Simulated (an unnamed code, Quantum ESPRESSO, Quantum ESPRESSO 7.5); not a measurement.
# The work function of Ti(0001), 4 layers, one monolayer of H on top sites, level by level

How much energy does it take to lift an electron out of Ti(0001), 4 layers, one monolayer of H on top sites, and how far do the settings matter?

Calculated with Quantum ESPRESSO 7.5; plane-wave DFT, PBE, GBRV ultrasoft pseudopotentials (geometry and cross-check by the unnamed code with PAW datasets; geometry under PBE).

### 1. The starting structure

The cell holds 5 atoms: 4 Ti and 1 H. Cell: a = 2.950 Å, b = 2.950 Å, c = 26.027 Å, α = 90.0°, β = 90.0°, γ = 60.0°. It derives from Ti. Vacuum lies along c.

### 2. Relaxation with the unnamed code

The geometry comes first, from a plane-wave PAW code, so that the later runs on this slab share one structure.

The input, input.yaml:

```yaml
crystal:
  lattice:
    - [2.95, 0.0, 0.0]
    - [1.475, 2.5547749412, 0.0]
    - [0.0, 0.0, 26.0269]
  atoms:
    - { symbol: Ti, position: [0.6666666667, 0.6666666667, 0.3189008295] }
    - { symbol: Ti, position: [0.0, 0.0, 0.4088961805] }
    - { symbol: Ti, position: [0.6666666667, 0.6666666667, 0.4988915315] }
    - { symbol: Ti, position: [0.0, 0.0, 0.5888868824] }
    - { symbol: H, position: [0.0, 0.0, 0.662272495] }
kpoints:
  mp_grid: { grid: [12, 12, 1] }
hamiltonian:
  xc: pbe
scf:
  occupations: { method: fermi_dirac, width: 0.1 }
  convergence: { dr2_threshold: 1.0e-08 }
efield:
  axis: 3
  dipole_correction: true
  ramp_position: 0.97
  ramp_width: 0.04
relax:
  f_tol: 0.01
  constraints: [{ sites: [0, 1] }]
output:
  write_potential: true
  write_density: true
  volumetric_format: npy
```

Command:

```bash
$ dft run input.yaml --threads 4 --pin off --max-ram 8192MiB --backend cpu --events-out ev --progress --plain --runs-dir out
```

Numbers of over 12 decimals in the logs are rounded to 6 here.

The log of the run:

```text
Engine: dft, x86_64-unknown-linux-gnu
Pseudopotentials: kind: paw
Pseudopotential: Ti, paw, valence charge 12, recommended cutoff 420 eV (normal), Ti.paw
Pseudopotential: H, paw, valence charge 1, recommended cutoff 420 eV (normal), H.paw
Functional definition: PBE
  parameter kappa = 0.804
  parameter beta = 0.066725
  exchange = pbe_x(kappa = kappa, mu = beta*pi^2/3)
  correlation = pbe_c(beta = beta)
Crystal: 5 atoms, lattice volume = 196.154 Å³
Basis set: ecut = 420 eV, 3783 PW (Γ), exchange–correlation on 40×40×360 points (8 copies of the dense FFT grid, shifted against one another)
Bands: 30, of which v1, the nominal top of the filled ones, is band 25 counted from 1 (24 counted from 0)
Symmetry: 6 space group operations
Space group: P3m1 (ITA 156), of the structure as read, at distance tolerance 5.8e-5 Å
k-points: 19 of 144 (time reversal used)
Non-local potential: Ti, projectors of the file, l = 0: 3, l = 1: 2, l = 2: 3, l = 3: 1
Non-local potential: H, projectors of the file, l = 0: 2, l = 1: 1
PAW form: soft (Blöchl's): semilocal exchange-correlation on the pseudo side does not see the compensation charge
PAW one-centre angular grid: Ti, 590 points (default); XC on 64 Gauss nodes
PAW one-centre angular grid: H, 110 points (default); XC on 64 Gauss nodes
Initial density: superposition of atomic densities (neutral atoms: chi_scale 0, normalization atom), corrected by the library's trained network
Initial wavefunctions: pseudopotential atomic-orbital guess
Functional: x = pbe(κ = 0.804, μ = 0.219515), c = pbe(β = 0.066725)
SCF iter   1: F=—  HF=-10012.118727 eV  |F-HF|=—  |Δ(HF+E_count)|=         —  Δρ=6.25e-3  dr2=3.68e-1  ethr=1.77e-3  p=-0.121 e·Å  D=-1.11e-1 V/Å  ΔV_dip=2.90 eV  dr2_dipole=8.29e-2  V_vac-E_F(+/−)=7.00/4.10 eV  ⟨swp⟩=6.9  Hψ=5845  notcnv=0
efield: sawtooth ramp at fractional position 0.9700 (set: `efield.ramp_position`, or a place that a band, a saddle search or an elastic batch's reference lends), width 0.0400; the density the first Hamiltonian is built on has a dipole p = -0.121 e·Å; the dipole correction subtracts the counter field D = -1.11e-1 V/Å, which shifts the + side's vacuum level by +2.90 eV against the − side's; the planar-averaged density in the ramp window peaks in size at 3.9e-5 e/Å³
automatic band count: the SCF goes on with 35 bands, as 30 were too few: the levels above may hold too much charge
preconditioner: auto → LDOS  [metal: Δε(μ)=0.042 eV  Ē_g=2.905 eV  σ=0.100 eV  W_gap=0.10  n_scr=16 (ndim 8)  ℏωp=10.9 eV  f_vac=0.539  D(μ)=7.01/eV (n_scr^D=50)  β→1.0]
SCF iter   2: F=—  HF=-10012.111509 eV  |F-HF|=—  |Δ(HF+E_count)|=   7.22e-3  Δρ=4.32e-3  dr2=1.02e-1  ethr=7.51e-4  p=-0.078 e·Å  D=-7.24e-2 V/Å  ΔV_dip=1.88 eV  dr2_dipole=1.85e-2  V_vac-E_F(+/−)=6.24/4.36 eV  ⟨swp⟩=2.0  Hψ=992  notcnv=0
SCF iter   3: F=—  HF=-10012.104239 eV  |F-HF|=—  |Δ(HF+E_count)|=   7.27e-3  Δρ=6.48e-4  dr2=1.58e-3  ethr=2.08e-4  p=-0.091 e·Å  D=-8.44e-2 V/Å  ΔV_dip=2.20 eV  dr2_dipole=3.00e-7  V_vac-E_F(+/−)=6.54/4.34 eV  ⟨swp⟩=2.2  Hψ=999  notcnv=0
SCF iter   4: F=—  HF=-10012.104266 eV  |F-HF|=—  |Δ(HF+E_count)|=   2.73e-5  Δρ=2.01e-4  dr2=1.16e-4  ethr=3.22e-6  p=-0.090 e·Å  D=-8.26e-2 V/Å  ΔV_dip=2.15 eV  dr2_dipole=3.10e-6  V_vac-E_F(+/−)=6.52/4.37 eV  ⟨swp⟩=2.0  Hψ=836  notcnv=0
SCF iter   5: F=—  HF=-10012.104310 eV  |F-HF|=—  |Δ(HF+E_count)|=   4.46e-5  Δρ=8.71e-5  dr2=2.39e-5  ethr=2.36e-7  p=-0.089 e·Å  D=-8.22e-2 V/Å  ΔV_dip=2.14 eV  dr2_dipole=5.34e-6  V_vac-E_F(+/−)=6.53/4.39 eV  ⟨swp⟩=2.0  Hψ=907  notcnv=0
SCF iter   6: F=—  HF=-10012.104314 eV  |F-HF|=—  |Δ(HF+E_count)|=   3.28e-6  Δρ=3.46e-5  dr2=4.41e-6  ethr=4.88e-8  p=-0.089 e·Å  D=-8.21e-2 V/Å  ΔV_dip=2.14 eV  dr2_dipole=4.86e-8  V_vac-E_F(+/−)=6.53/4.39 eV  ⟨swp⟩=2.2  Hψ=884  notcnv=0
SCF iter   7: F=—  HF=-10012.104354 eV  |F-HF|=—  |Δ(HF+E_count)|=   4.00e-5  Δρ=1.23e-5  dr2=1.02e-6  ethr=8.99e-9  p=-0.089 e·Å  D=-8.19e-2 V/Å  ΔV_dip=2.13 eV  dr2_dipole=1.71e-7  V_vac-E_F(+/−)=6.53/4.39 eV  ⟨swp⟩=2.1  Hψ=812  notcnv=0
SCF iter   8: F=—  HF=-10012.104354 eV  |F-HF|=—  |Δ(HF+E_count)|=   2.26e-7  Δρ=6.14e-6  dr2=2.00e-7  ethr=2.09e-9  p=-0.089 e·Å  D=-8.19e-2 V/Å  ΔV_dip=2.13 eV  dr2_dipole=2.24e-8  V_vac-E_F(+/−)=6.53/4.40 eV  ⟨swp⟩=2.2  Hψ=886  notcnv=0
SCF iter   9: F=-10012.104354 eV  HF=-10012.104354 eV  |F-HF|=1.08e-8  |Δ(HF+E_count)|=   4.63e-8  Δρ=1.29e-6  dr2=4.47e-9  ethr=2.04e-11  p=-0.089 e·Å  D=-8.19e-2 V/Å  ΔV_dip=2.13 eV  dr2_dipole=1.14e-10  V_vac-E_F(+/−)=6.53/4.40 eV  ⟨swp⟩=8.6  Hψ=4807  notcnv=0
SCF 1 converged in 9 iterations: F = -10012.104354 eV  dr2 = 4.47e-9
  greatest PAW one-centre occupation: 0.999 electrons in one spin orbital (limit 2), on the Ti atom at site 2 (counted from 0), in its partial waves of l = 0
relax step   1: F+E_penalty+E_count = -10012.10435401 eV  Δ(F+E_penalty+E_count) = +0.000e0 eV  max|allowed force component| = 9.818e-1 eV/Å  Δτ_max = 0.0000 Å  (9 SCF iters, accepted)
Bands: 35, of which v1, the nominal top of the filled ones, is band 25 counted from 1 (24 counted from 0)
Initial density: handed on by an earlier stage of this run
Initial wavefunctions: those handed on with the density
SCF iter   1: F=—  HF=-10012.211844 eV  |F-HF|=—  |Δ(HF+E_count)|=         —  Δρ=1.45e-2  dr2=2.97e0  ethr=3.10e-3  p=-0.089 e·Å  D=-8.19e-2 V/Å  ΔV_dip=2.13 eV  dr2_dipole=9.33e-1  V_vac-E_F(+/−)=6.57/4.44 eV  ⟨swp⟩=3.2  Hψ=1511  notcnv=0
efield: sawtooth ramp at fractional position 0.9700 (set: `efield.ramp_position`, or a place that a band, a saddle search or an elastic batch's reference lends), width 0.0400; the density the first Hamiltonian is built on has a dipole p = -0.089 e·Å; the dipole correction subtracts the counter field D = -8.19e-2 V/Å, which shifts the + side's vacuum level by +2.13 eV against the − side's; the planar-averaged density in the ramp window peaks in size at 5.4e-6 e/Å³
preconditioner: auto → LDOS  [metal: Δε(μ)=0.025 eV  Ē_g=2.979 eV  σ=0.100 eV  W_gap=0.06  n_scr=16 (ndim 8)  ℏωp=10.9 eV  f_vac=0.544  D(μ)=7.82/eV (n_scr^D=76)  β→1.0]
SCF iter   2: F=—  HF=-10012.140408 eV  |F-HF|=—  |Δ(HF+E_count)|=   7.14e-2  Δρ=3.21e-3  dr2=1.98e-1  ethr=3.10e-3  p=-0.083 e·Å  D=-7.65e-2 V/Å  ΔV_dip=1.99 eV  dr2_dipole=6.26e-2  V_vac-E_F(+/−)=6.40/4.41 eV  ⟨swp⟩=1.9  Hψ=876  notcnv=0
SCF iter   3: F=—  HF=-10012.138628 eV  |F-HF|=—  |Δ(HF+E_count)|=   1.78e-3  Δρ=2.16e-3  dr2=1.87e-2  ethr=4.04e-4  p=-0.087 e·Å  D=-8.01e-2 V/Å  ΔV_dip=2.09 eV  dr2_dipole=1.15e-3  V_vac-E_F(+/−)=6.49/4.40 eV  ⟨swp⟩=2.3  Hψ=1039  notcnv=0
[...]
preconditioner: auto → LDOS  [metal: Δε(μ)=0.047 eV  Ē_g=2.970 eV  σ=0.100 eV  W_gap=0.11  n_scr=16 (ndim 8)  ℏωp=10.9 eV  f_vac=0.547  D(μ)=6.97/eV (n_scr^D=50)  β→1.0]
SCF iter   2: F=—  HF=-10012.191003 eV  |F-HF|=—  |Δ(HF+E_count)|=   2.35e-2  Δρ=2.06e-3  dr2=7.73e-3  ethr=2.23e-3  p=-0.088 e·Å  D=-8.12e-2 V/Å  ΔV_dip=2.11 eV  dr2_dipole=5.47e-6  V_vac-E_F(+/−)=6.51/4.40 eV  ⟨swp⟩=2.1  Hψ=799  notcnv=0
SCF iter   3: F=—  HF=-10012.190589 eV  |F-HF|=—  |Δ(HF+E_count)|=   4.14e-4  Δρ=1.14e-3  dr2=4.00e-3  ethr=1.58e-5  p=-0.086 e·Å  D=-7.90e-2 V/Å  ΔV_dip=2.06 eV  dr2_dipole=1.43e-4  V_vac-E_F(+/−)=6.45/4.39 eV  ⟨swp⟩=3.1  Hψ=1346  notcnv=0
SCF iter   4: F=—  HF=-10012.189994 eV  |F-HF|=—  |Δ(HF+E_count)|=   5.95e-4  Δρ=2.34e-4  dr2=3.08e-4  ethr=8.17e-6  p=-0.087 e·Å  D=-8.00e-2 V/Å  ΔV_dip=2.08 eV  dr2_dipole=1.25e-5  V_vac-E_F(+/−)=6.48/4.39 eV  ⟨swp⟩=2.3  Hψ=942  notcnv=0
SCF iter   5: F=—  HF=-10012.189990 eV  |F-HF|=—  |Δ(HF+E_count)|=   3.88e-6  Δρ=7.40e-5  dr2=3.68e-5  ethr=6.29e-7  p=-0.087 e·Å  D=-8.03e-2 V/Å  ΔV_dip=2.09 eV  dr2_dipole=7.30e-6  V_vac-E_F(+/−)=6.48/4.39 eV  ⟨swp⟩=2.1  Hψ=881  notcnv=0
SCF iter   6: F=—  HF=-10012.189989 eV  |F-HF|=—  |Δ(HF+E_count)|=   1.13e-6  Δρ=1.88e-5  dr2=8.00e-7  ethr=7.51e-8  p=-0.087 e·Å  D=-8.04e-2 V/Å  ΔV_dip=2.09 eV  dr2_dipole=1.66e-8  V_vac-E_F(+/−)=6.49/4.39 eV  ⟨swp⟩=2.1  Hψ=843  notcnv=0
SCF iter   7: F=—  HF=-10012.190027 eV  |F-HF|=—  |Δ(HF+E_count)|=   3.78e-5  Δρ=5.58e-6  dr2=1.09e-7  ethr=1.63e-9  p=-0.087 e·Å  D=-8.04e-2 V/Å  ΔV_dip=2.09 eV  dr2_dipole=3.64e-8  V_vac-E_F(+/−)=6.49/4.39 eV  ⟨swp⟩=3.1  Hψ=1335  notcnv=0
SCF iter   8: F=—  HF=-10012.190027 eV  |F-HF|=—  |Δ(HF+E_count)|=   1.32e-7  Δρ=2.11e-6  dr2=2.54e-8  ethr=2.23e-10  p=-0.087 e·Å  D=-8.04e-2 V/Å  ΔV_dip=2.09 eV  dr2_dipole=9.47e-9  V_vac-E_F(+/−)=6.49/4.40 eV  ⟨swp⟩=2.5  Hψ=986  notcnv=0
SCF iter   9: F=-10012.190027 eV  HF=-10012.190027 eV  |F-HF|=3.93e-9  |Δ(HF+E_count)|=   2.21e-8  Δρ=5.47e-7  dr2=1.51e-9  ethr=2.04e-11  p=-0.087 e·Å  D=-8.04e-2 V/Å  ΔV_dip=2.09 eV  dr2_dipole=4.36e-11  V_vac-E_F(+/−)=6.49/4.40 eV  ⟨swp⟩=9.1  Hψ=3837  notcnv=0
SCF 3 converged in 9 iterations: F = -10012.190027 eV  dr2 = 1.51e-9
relax step   3: F+E_penalty+E_count = -10012.19002700 eV  Δ(F+E_penalty+E_count) = -5.505e-2 eV  max|allowed force component| = 1.506e-1 eV/Å  Δτ_max = 0.0881 Å  (9 SCF iters, accepted)
[...]
relax step   4: F+E_penalty+E_count = -10012.19212612 eV  Δ(F+E_penalty+E_count) = -2.099e-3 eV  max|allowed force component| = 2.568e-2 eV/Å  Δτ_max = 0.0376 Å  (8 SCF iters, accepted)
SCF iter   1: F=—  HF=-10012.192154 eV  |F-HF|=—  |Δ(HF+E_count)|=         —  Δρ=1.98e-4  dr2=3.45e-4  ethr=4.53e-6  p=-0.088 e·Å  D=-8.08e-2 V/Å  ΔV_dip=2.10 eV  dr2_dipole=5.93e-8  V_vac-E_F(+/−)=6.50/4.40 eV  ⟨swp⟩=2.2  Hψ=1132  notcnv=0
efield: sawtooth ramp at fractional position 0.9700 (set: `efield.ramp_position`, or a place that a band, a saddle search or an elastic batch's reference lends), width 0.0400; the density the first Hamiltonian is built on has a dipole p = -0.088 e·Å; the dipole correction subtracts the counter field D = -8.08e-2 V/Å, which shifts the + side's vacuum level by +2.10 eV against the − side's; the planar-averaged density in the ramp window peaks in size at 1.1e-6 e/Å³
preconditioner: auto → LDOS  [metal: Δε(μ)=0.030 eV  Ē_g=2.955 eV  σ=0.100 eV  W_gap=0.08  n_scr=16 (ndim 8)  ℏωp=10.9 eV  f_vac=0.544  D(μ)=7.31/eV (n_scr^D=62)  β→1.0]
SCF iter   2: F=—  HF=-10012.192134 eV  |F-HF|=—  |Δ(HF+E_count)|=   2.07e-5  Δρ=9.35e-5  dr2=6.18e-5  ethr=7.04e-7  p=-0.088 e·Å  D=-8.08e-2 V/Å  ΔV_dip=2.10 eV  dr2_dipole=5.41e-7  V_vac-E_F(+/−)=6.50/4.40 eV  ⟨swp⟩=2.0  Hψ=933  notcnv=0
SCF iter   3: F=—  HF=-10012.192139 eV  |F-HF|=—  |Δ(HF+E_count)|=   5.30e-6  Δρ=2.92e-5  dr2=4.16e-6  ethr=1.26e-7  p=-0.088 e·Å  D=-8.08e-2 V/Å  ΔV_dip=2.10 eV  dr2_dipole=1.07e-7  V_vac-E_F(+/−)=6.50/4.40 eV  ⟨swp⟩=2.4  Hψ=1008  notcnv=0
SCF iter   4: F=—  HF=-10012.192167 eV  |F-HF|=—  |Δ(HF+E_count)|=   2.79e-5  Δρ=6.62e-6  dr2=2.27e-7  ethr=8.48e-9  p=-0.088 e·Å  D=-8.08e-2 V/Å  ΔV_dip=2.10 eV  dr2_dipole=4.17e-8  V_vac-E_F(+/−)=6.50/4.40 eV  ⟨swp⟩=2.9  Hψ=1126  notcnv=0
SCF iter   5: F=—  HF=-10012.192167 eV  |F-HF|=—  |Δ(HF+E_count)|=   1.28e-7  Δρ=1.53e-6  dr2=1.40e-8  ethr=4.63e-10  p=-0.088 e·Å  D=-8.08e-2 V/Å  ΔV_dip=2.10 eV  dr2_dipole=2.90e-9  V_vac-E_F(+/−)=6.50/4.40 eV  ⟨swp⟩=1.7  Hψ=799  notcnv=0
SCF iter   6: F=-10012.192167 eV  HF=-10012.192167 eV  |F-HF|=3.51e-10  |Δ(HF+E_count)|=   1.13e-8  Δρ=4.91e-7  dr2=3.24e-9  ethr=2.04e-11  p=-0.088 e·Å  D=-8.08e-2 V/Å  ΔV_dip=2.10 eV  dr2_dipole=1.28e-9  V_vac-E_F(+/−)=6.50/4.40 eV  ⟨swp⟩=8.8  Hψ=3803  notcnv=0
SCF 5 converged in 6 iterations: F = -10012.192167 eV  dr2 = 3.24e-9
relax step   5: F+E_penalty+E_count = -10012.19216696 eV  Δ(F+E_penalty+E_count) = -4.083e-5 eV  max|allowed force component| = 2.402e-4 eV/Å  Δτ_max = 0.0024 Å  (6 SCF iters, accepted)
NSCF: frozen V_eff on 19 k-points
the band table was solved once a step of the walk had ended and its energy, with any forces and stress, was formed, with the checks that follow a solve (3155 applications of the Hamiltonian). They found nothing against the state; the energy, forces and stress were not computed again (output.eigenvalues in the input reference)
SCF converged after 6 iterations
Free energy (F): -10012.192167 eV
Harris-Foulkes:  -10012.192167 eV  (|F-HF|=3.51e-10)
Internal energy: -10011.953533 eV  (E = F + TS)
E sigma→0 (E₀):  -10012.072850 eV
Entropy (-TS):   -0.238634 eV (-47.727 meV/atom)
Fermi energy:    1.391011 eV
Dipole field:    D = -0.080782 V/Å  (p = -0.087569 e·Å, saw-weighted, corrected)
Work function:   Φ+ = 6.4990 eV   Φ− = 4.3966 eV
Levels:          The Fermi level and band energies are counted from a zero that moves with the ramp; work functions are not
--- Per-component energies (eV) ---
  E_band       = -1205.875424
  E_kinetic    = 1098.494246
  E_local      = -54179.136673  (includes V_loc(G=0)·N_el)
  E_nonlocal   = 35.168325
  E_hartree    = 26511.177498
  E_xc         = -395.657890
  E_vxc        = -494.997032  (∫ρ·V_xc dr)
  E_paw        = -4191.008511  (= ΣΔE_a)
  E_vpaw       = -684.444964  (= ΣTr[D̂ρ^β])
  E_aug_tail   = -0.000626  (compensation charges beyond the density's cutoff)
  E_efield     = 0.003537  (sawtooth field / dipole correction)
  E_vefield    = -3.311148  (∫n·V_field dr)
  E_ewald      = 21109.006561
  E_smearing   = -0.238634  (= −TS)
  E_closure    = -0.000000  (closes the sum)
  Σ components = -10012.192167   (vs F -10012.192167, Δ=0.00e0)
--- Forces (eV/Å), atoms counted from 1 ---
  atom   1  Ti    -0.00000000     0.00000000     0.48261079
  atom   2  Ti     0.00000000    -0.00000000    -0.48287886
  atom   3  Ti    -0.00000000     0.00000000     0.00024022
  atom   4  Ti     0.00000000    -0.00000000    -0.00019691
  atom   5  H      0.00000000     0.00000000     0.00021438
  max |Σ_I F_I| component: 1.04e-5 eV/Å
--- Band table (eV; the first three rows and the last of 19) ---
  k-point 0: bands = [... 21 lower, 1.3162, 1.6388, 1.9012, 2.0871, 2.0871, 2.1255, 2.1268, 2.1268, ... 6 higher]
  k-point 1: bands = [... 21 lower, 1.2731, 1.5465, 1.6514, 1.8894, 1.9809, 2.1311, 2.1926, 2.2425, ... 6 higher]
  k-point 2: bands = [... 21 lower, 1.0103, 1.1568, 1.4688, 1.5488, 1.6978, 2.0085, 2.2667, 2.4383, ... 6 higher]
  k-point 18: bands = [... 21 lower, 0.1932, 0.7214, 1.2421, 1.3256, 1.5047, 1.5254, 1.6396, 1.6993, ... 6 higher]
--- Relaxed structure (5 steps of the walk, 5 accepted, 0 SCFs on fresh bases) ---
  F+E_penalty+E_count = -10012.19216696 eV   max|allowed force component| = 2.402e-4 eV/Å
  atoms:
    - { symbol: Ti, position: [0.666667, 0.666667, 0.3189008295] }
    - { symbol: Ti, position: [0, 0, 0.408896] }
    - { symbol: Ti, position: [0.666667, 0.666667, 0.497741] }
    - { symbol: Ti, position: [2.2061172705666437e-19, 0, 0.589082] }
    - { symbol: H, position: [-6.711397270320034e-18, 0, 0.656339] }
```

Elapsed: 11 s, on 4 threads of AMD EPYC 9R14 (Zen 4), shared host; peak memory 0.55 GiB.

Relaxation path:

```csv
step,energy less that of the first step (eV),largest force component (eV/Å)
1,0.0000,0.9818
2,-0.0306,1.1218
3,-0.0857,0.1506
4,-0.0878,0.0257
5,-0.0878,0.0002
```

Forces are held to the 6 operations that the run works with; a distortion that breaks them can't arise in this run.

The atoms that moved most (Å):

```csv
atom,dx,dy,dz,length
H5,0.000,0.000,-0.154,0.154
Ti3,0.000,0.000,-0.030,0.030
Ti4,0.000,0.000,0.005,0.005
```

The relaxed structure:

```cif
data_structure
_symmetry_space_group_name_H-M 'P 1'
_symmetry_Int_Tables_number 1
_cell_length_a 2.9500
_cell_length_b 2.9500
_cell_length_c 26.0269
_cell_angle_alpha 90.000
_cell_angle_beta 90.000
_cell_angle_gamma 60.000
_cell_volume 196.15
loop_
_atom_site_label
_atom_site_type_symbol
_atom_site_fract_x
_atom_site_fract_y
_atom_site_fract_z
_atom_site_occupancy
Ti1 Ti 0.66667 0.66667 0.31890 1
Ti2 Ti 0.00000 0.00000 0.40890 1
Ti3 Ti 0.66667 0.66667 0.49774 1
Ti4 Ti 0.00000 0.00000 0.58908 1
H5 H 0.00000 0.00000 0.65634 1
```

The relaxation lowers the energy by 18 meV an atom. Held were the atoms numbered 1 and 2; the forces quoted are those on the free ones.

Numbers from this step:

- free energy: -10012.1922 eV
- energy at zero smearing: -10012.0728 eV
- smearing term TS: 0.2386 eV
- Fermi energy: 1.391 eV
- symmetry operations: 6
- work function of the upper face: 6.499 eV
- work function of the lower face: 4.397 eV
- dipole along the normal: -0.08757 e·Å

(Continued in part 2 of 7.)

[Logs are printed without paths, hosts, clocks, repeated set-up lines and the standing remarks that a program may print on its own settings, such as how far it seeks lower states.]

[Hosts, paths, dates, database ids (printed as entryN), source tags and the programs' standing remarks are cut or masked in the printed files.]

[Maps of the electrostatic potential energy from the unnamed code leave out the sawtooth potential of an applied field or a dipole correction, so their vacuum need not be flat; planar profiles and work functions include it.]
